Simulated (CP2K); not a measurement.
# Core excitations of sulfur tetrafluoride, part 3 of 3

Where do the core excitations of sulfur tetrafluoride lie (S L₂,₃ and F K edges), and which settings decide that?

CP2K 2026.2; core excitations of sulfur tetrafluoride by linear-response TDDFT with core-valence separation.

So far. Step 7 (Another functional, S L₂,₃ edge): The lowest line over the strength cut lies at 168.26 eV, against 165.83 eV (PBEh(45%), aug-cc-pVTZ). Step 8 (Another basis, S L₂,₃ edge): The lowest line over the strength cut lies at 165.78 eV, against 165.83 eV (PBEh(45%), aug-cc-pVTZ).

## Step 9: Another basis, F K edge

Level of this step: core excitations by linear-response TDDFT with core-valence separation, all-electron GAPW, PBEh(45%) (CP2K).

Changed: basis from aug-cc-pVTZ to 6-311G**.

File run.inp:

```
&GLOBAL
  PROJECT mol
  RUN_TYPE ENERGY
  PRINT_LEVEL LOW
  PREFERRED_DIAG_LIBRARY SCALAPACK
&END GLOBAL
&FORCE_EVAL
  &DFT
    BASIS_SET_FILE_NAME EMSL_BASIS_SETS
    POTENTIAL_FILE_NAME POTENTIAL
    AUTO_BASIS RI_XAS MEDIUM
    CHARGE 0
    &MGRID
      CUTOFF 300
      REL_CUTOFF 50
      NGRIDS 5
    &END MGRID
    &QS
      METHOD GAPW
    &END QS
    &POISSON
      PERIODIC NONE
      PSOLVER WAVELET
    &END POISSON
    &SCF
      SCF_GUESS ATOMIC
      EPS_SCF 1.0E-07
      MAX_SCF 60
    &END SCF
    &XC
      &XC_FUNCTIONAL
        &HYB_GGA_XC_PBEH
          _BETA 0.45
        &END HYB_GGA_XC_PBEH
      &END XC_FUNCTIONAL
      &HF
        FRACTION 0.45
        &MEMORY
          MAX_MEMORY 3000
        &END MEMORY
      &END HF
    &END XC
    &XAS_TDP
      &DONOR_STATES
        DEFINE_EXCITED BY_INDEX
        ATOM_LIST 1 4
        STATE_TYPES 1s 1s
        N_SEARCH 9
        LOCALIZE
      &END DONOR_STATES
      TAMM_DANCOFF T
      N_EXCITED 30
      GRID F 150 200
      &KERNEL
        RI_REGION 3
        &XC_FUNCTIONAL
          &HYB_GGA_XC_PBEH
            _BETA 0.45
          &END HYB_GGA_XC_PBEH
        &END XC_FUNCTIONAL
        &EXACT_EXCHANGE
          FRACTION 0.45
        &END EXACT_EXCHANGE
      &END KERNEL
    &END XAS_TDP
    &LOCALIZE
    &END LOCALIZE
  &END DFT
  &SUBSYS
    &CELL
      ABC 12 12 12
      PERIODIC NONE
    &END CELL
    &TOPOLOGY
      &CENTER_COORDINATES
      &END CENTER_COORDINATES
    &END TOPOLOGY
    &COORD
      F    -0.369523   -0.000906    1.690590
      S    -0.440119    0.000010   -0.000087
      F    -0.369455    0.001179   -1.690718
      F     0.589733    1.197546    0.000428
      F     0.589364   -1.197829   -0.000212
    &END COORD
    &KIND F
      BASIS_SET 6-311G**
      POTENTIAL ALL
    &END KIND
    &KIND S
      BASIS_SET 6-311G**
      POTENTIAL ALL
    &END KIND
  &END SUBSYS
&END FORCE_EVAL
```

On the command line:

```sh
> OMP_NUM_THREADS=2 cp2k.psmp -i run.inp -o run.out
```

Numbers of over 12 decimals in the logs are rounded to 6 here.

Output:

```text
 [... SCF ...]
 Total energy:                                              -797.079679
 [...]
  # Start of calculations for donor state of type 1s for atom   1 of kind F
    The following localized MO(s) have been associated with the donor state(s)
    based on the overlap with the components of a minimal STO basis:
                                             Spin   MO index     overlap(sum)
                                                1          5          0.99945
[...]
Mulliken population analysis retricted to the associated MO(s) yields:
                                                  Spin  MO index     charge
                                                     1         3      1.000
    Calculations done:
    First singlet XAS excitation energy (eV):                680.338096
  !===========================================================================!
  !     End of TDDFPT driven X-rays absorption spectroscopy calculations      !
  !===========================================================================!
 ENERGY| Total FORCE_EVAL ( QS ) energy [hartree]           -797.079679
```

Elapsed: 32 s, on 2 threads of Arm Neoverse V1, shared host; peak memory 1.2 GiB; 50 s of CPU time.

Against PBEh(45%) in aug-cc-pVTZ, the leading lines move by -0.69 eV (F1, to 680.41) and -0.50 eV (F4, to 680.34); the strength of F1's goes from 0.0333 to 0.0350. The next line of F1 over the strength cut lies 2.72 eV higher, against 2.33.

```
                     atom  energy (eV)  states  strength, one atom
F1 (bonded to S), 2 alike       679.82       1              0.0070
                                680.41       1              0.0350
                                683.13       1              0.0056
                                687.73       1              0.0029
F4 (bonded to S), 2 alike       680.34       1              0.0376
                                683.33       1              0.0140
                                686.00       1              0.0055
                                689.83       1              0.0053
```

## Step 10: A changed run, S L₂,₃ edge

In this try the input is made faulty on purpose, to show what that does.

File run.inp:

```
&GLOBAL
  PROJECT mol
  RUN_TYPE ENERGY
  PRINT_LEVEL LOW
  PREFERRED_DIAG_LIBRARY SCALAPACK
&END GLOBAL
&FORCE_EVAL
  &DFT
    BASIS_SET_FILE_NAME EMSL_BASIS_SETS
    POTENTIAL_FILE_NAME POTENTIAL
    AUTO_BASIS RI_XAS MEDIUM
    CHARGE 0
    &MGRID
      CUTOFF 300
      REL_CUTOFF 50
      NGRIDS 5
    &END MGRID
    &QS
      METHOD GAPW
    &END QS
    &POISSON
      PERIODIC NONE
      PSOLVER WAVELET
    &END POISSON
    &SCF
      SCF_GUESS RESTART
      EPS_SCF 1.0E-07
      MAX_SCF 60
    &END SCF
    &RELATIVISTIC
      METHOD ZORA
      ZORA_TYPE MP
      TRANSFORMATION ATOM
    &END RELATIVISTIC
    &XC
      &XC_FUNCTIONAL
        &HYB_GGA_XC_PBEH
          _BETA 0.45
        &END HYB_GGA_XC_PBEH
      &END XC_FUNCTIONAL
      &HF
        FRACTION 0.45
        &MEMORY
          MAX_MEMORY 3000
        &END MEMORY
      &END HF
    &END XC
    &XAS_TDP
      &DONOR_STATES
        DEFINE_EXCITED BY_INDEX
        ATOM_LIST 2
        STATE_TYPES 2p
        N_SEARCH 9
        LOCALIZE
      &END DONOR_STATES
      TAMM_DANCOFF T
      N_EXCITED 2
      EXCITATIONS RCS_SINGLET
      EXCITATIONS RCS_TRIPLET
      SOC
      GRID S 150 200
      &KERNEL
        RI_REGION 3
        &XC_FUNCTIONAL
          &HYB_GGA_XC_PBEH
            _BETA 0.45
          &END HYB_GGA_XC_PBEH
        &END XC_FUNCTIONAL
        &EXACT_EXCHANGE
          FRACTION 0.45
        &END EXACT_EXCHANGE
      &END KERNEL
    &END XAS_TDP
    &LOCALIZE
    &END LOCALIZE
  &END DFT
  &SUBSYS
    &CELL
      ABC 12 12 12
      PERIODIC NONE
    &END CELL
    &TOPOLOGY
      &CENTER_COORDINATES
      &END CENTER_COORDINATES
    &END TOPOLOGY
    &COORD
      F    -0.369523   -0.000906    1.690590
      S    -0.440119    0.000010   -0.000087
      F    -0.369455    0.001179   -1.690718
      F     0.589733    1.197546    0.000428
      F     0.589364   -1.197829   -0.000212
    &END COORD
    &KIND F
      BASIS_SET aug-cc-pVTZ
      POTENTIAL ALL
    &END KIND
    &KIND S
      BASIS_SET aug-cc-pVTZ
      POTENTIAL ALL
    &END KIND
  &END SUBSYS
&END FORCE_EVAL
```

Output:

```text
 [... SCF ...]
 Total energy:                                              -799.141502
 [...]
  # Start of calculations for donor state of type 2p for atom   2 of kind S
    The following localized MO(s) have been associated with the donor state(s)
    based on the overlap with the components of a minimal STO basis:
                                             Spin   MO index     overlap(sum)
                                                1          7          1.00510
[...]
1         9      1.007
    Calculations done:
    First singlet XAS excitation energy (eV):                166.309744
    First triplet XAS excitation energy (eV):                165.646982
    First SOC XAS excitation energy (eV):                    165.375232
  !===========================================================================!
  !     End of TDDFPT driven X-rays absorption spectroscopy calculations      !
  !===========================================================================!
 ENERGY| Total FORCE_EVAL ( QS ) energy [hartree]           -799.141502
```

Wall time 42 s (2 threads); peak memory 3 GiB; 77 s of CPU time.

The input has a fault: far too few excited states. The lowest line over the strength cut lies at 165.83 eV, against 165.83 eV (PBEh(45%), aug-cc-pVTZ).

| atom | energy (eV) | states | strength, one atom |
| --- | --- | --- | --- |
| S2 (bonded to 4 F) | 165.83 | 2 | 0.0022 |
|  | 166.16 | 1 | 0.0016 |
|  | 166.86 | 1 | 0.0023 |
|  | 167.40 | 1 | 0.0056 |

## Step 11: The S L₂,₃ edge level by level

```
           level  exact exchange (%)  S2 (eV)
       PBEh(45%)                  45    165.9
       PBEh(60%)                  60    168.4
PBEh(45%) + GW2X                  45    168.8
```

First maxima of the broadened partial spectra.

## Step 12: The F K edge level by level

```csv
level,exact exchange (%),F1 (eV),F4 (eV)
PBEh(45%),45,681.10*,680.84
PBEh(45%) + GW2X,45,684.39*,684.76
```

Leading lines; a star marks one with a weaker line over the strength cut below it.

## Step 13: Summary of results

```
F 1s ionisation energy, PBEh(45%) + GW2X     : F1 689.05 and F4 691.96 eV
S L₂,₃ edge, leading lines, PBEh(45%) + GW2X : S2 168.62 eV
F K edge, leading lines, PBEh(45%) + GW2X    : F1 684.39 eV and F4 684.76 eV
```

**Reading.** At PBEh(45%) + GW2X the leading lines run from F1 (bonded to S) to F4 (bonded to S) over 0.37 eV. Lines are vertical, at one geometry, with no vibrational structure. GW2X ionisation energies and lines can be off by 1 to 2 eV either way, and a good line position may hide errors that cancel. Rydberg lines, and the discretised continuum above threshold, depend on the basis and the box.

[Banner, clock and machine lines of the logs are left out without a mark of their own.]

[Logs are printed without paths, hosts, clocks, repeated set-up lines and the standing remarks that a program may print on its own settings, such as how far it seeks lower states.]

[Hosts, paths, dates, database ids (printed as entryN), source tags and the programs' standing remarks are cut or masked in the printed files.]
